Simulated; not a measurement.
Records of electronic-structure calculations.

### Ir wire along [111], 19 atoms a period: bands along the axis

The cell holds 19 atoms: 19 Ir. Cell: a = 12.273 Å, b = 13.120 Å, c = 6.504 Å, α = 90.0°, β = 90.0°, γ = 90.0°. Vacuum lies along a and b. The structure's axis is c.

```yaml
method: DFT PBE, plane waves, PAW; relaxation of a wire's period; PAW set soft_1 (and 1 further level or step)
program: unnamed code
settings_of_one_run: cutoff 420 eV, 1×1×12 k-mesh, Fermi-Dirac occupations, smearing width 0.05 eV, PAW set soft 1
cost: 2 runs, 6 min in all on 4 threads of Intel Xeon Platinum 8488C (Sapphire Rapids), shared host (the runs of this entry)
notes: Values taken over the cell’s volume include its vacuum. Spin-orbit coupling is left out. Spin-orbit coupling is left out, which matters for the bands of heavy atoms.
cell_length_pbe: 6.504 Å
ballistic_conductance_by_band_crossings_a_lower_bound_pbe: 1 G₀
```

Under PBE the cell's length is 6.50 Å, and the bands cross the Fermi level 1 times between Γ and Z, which gives a perfect wire at least 1 G₀ (opposite crossings within one step of the path cancel in such a count). No spin was allowed, though thin wires with open d shells can turn magnetic.

## W wire along [111], 4 atoms a period: bands along the axis

The cell holds 4 atoms: 4 W. Cell: a = 9.042 Å, b = 10.682 Å, c = 2.687 Å, α = 90.0°, β = 90.0°, γ = 90.0°. Vacuum lies along a and b. The structure's axis is c.

```xyz
4
Lattice="9.0420 0.0000 0.0000 0.0000 10.6820 0.0000 0.0000 0.0000 2.6867" Properties=species:S:1:pos:R:3
W     3.4668    4.7405    0.1102
W     3.5270    7.0910    0.8935
W     5.5145    3.5914    0.8976
W     5.5747    5.9419    1.6810
```

```yaml
method: DFT PBE, plane waves, PAW; relaxation of a wire's period; PAW set soft_1 (and 1 further level or step)
program: unnamed code
settings_of_one_run: cutoff 420 eV, 1×1×30 k-mesh, Fermi-Dirac occupations, smearing width 0.05 eV, PAW set soft 1
cost: 2 runs, 19 s in all on 4 threads of Intel Xeon Platinum 8488C (Sapphire Rapids), shared host (the runs of this entry)
notes: Values taken over the cell’s volume include its vacuum. Spin-orbit coupling is left out. Spin-orbit coupling is left out, which matters for the bands of heavy atoms.
cell_length_pbe: 2.687 Å
ballistic_conductance_by_band_crossings_a_lower_bound_pbe: 5 G₀
```

Under PBE the cell's length is 2.69 Å, and the bands cross the Fermi level 5 times between Γ and Z, which gives a perfect wire at least 5 G₀ (opposite crossings within one step of the path cancel in such a count). No spin was allowed, though thin wires with open d shells can turn magnetic.

[Logs are printed without paths, hosts, clocks, repeated set-up lines and the standing remarks that a program may print on its own settings, such as how far it seeks lower states.]

[Hosts, paths, dates, database ids (printed as entryN), source tags and the programs' standing remarks are cut or masked in the printed files.]
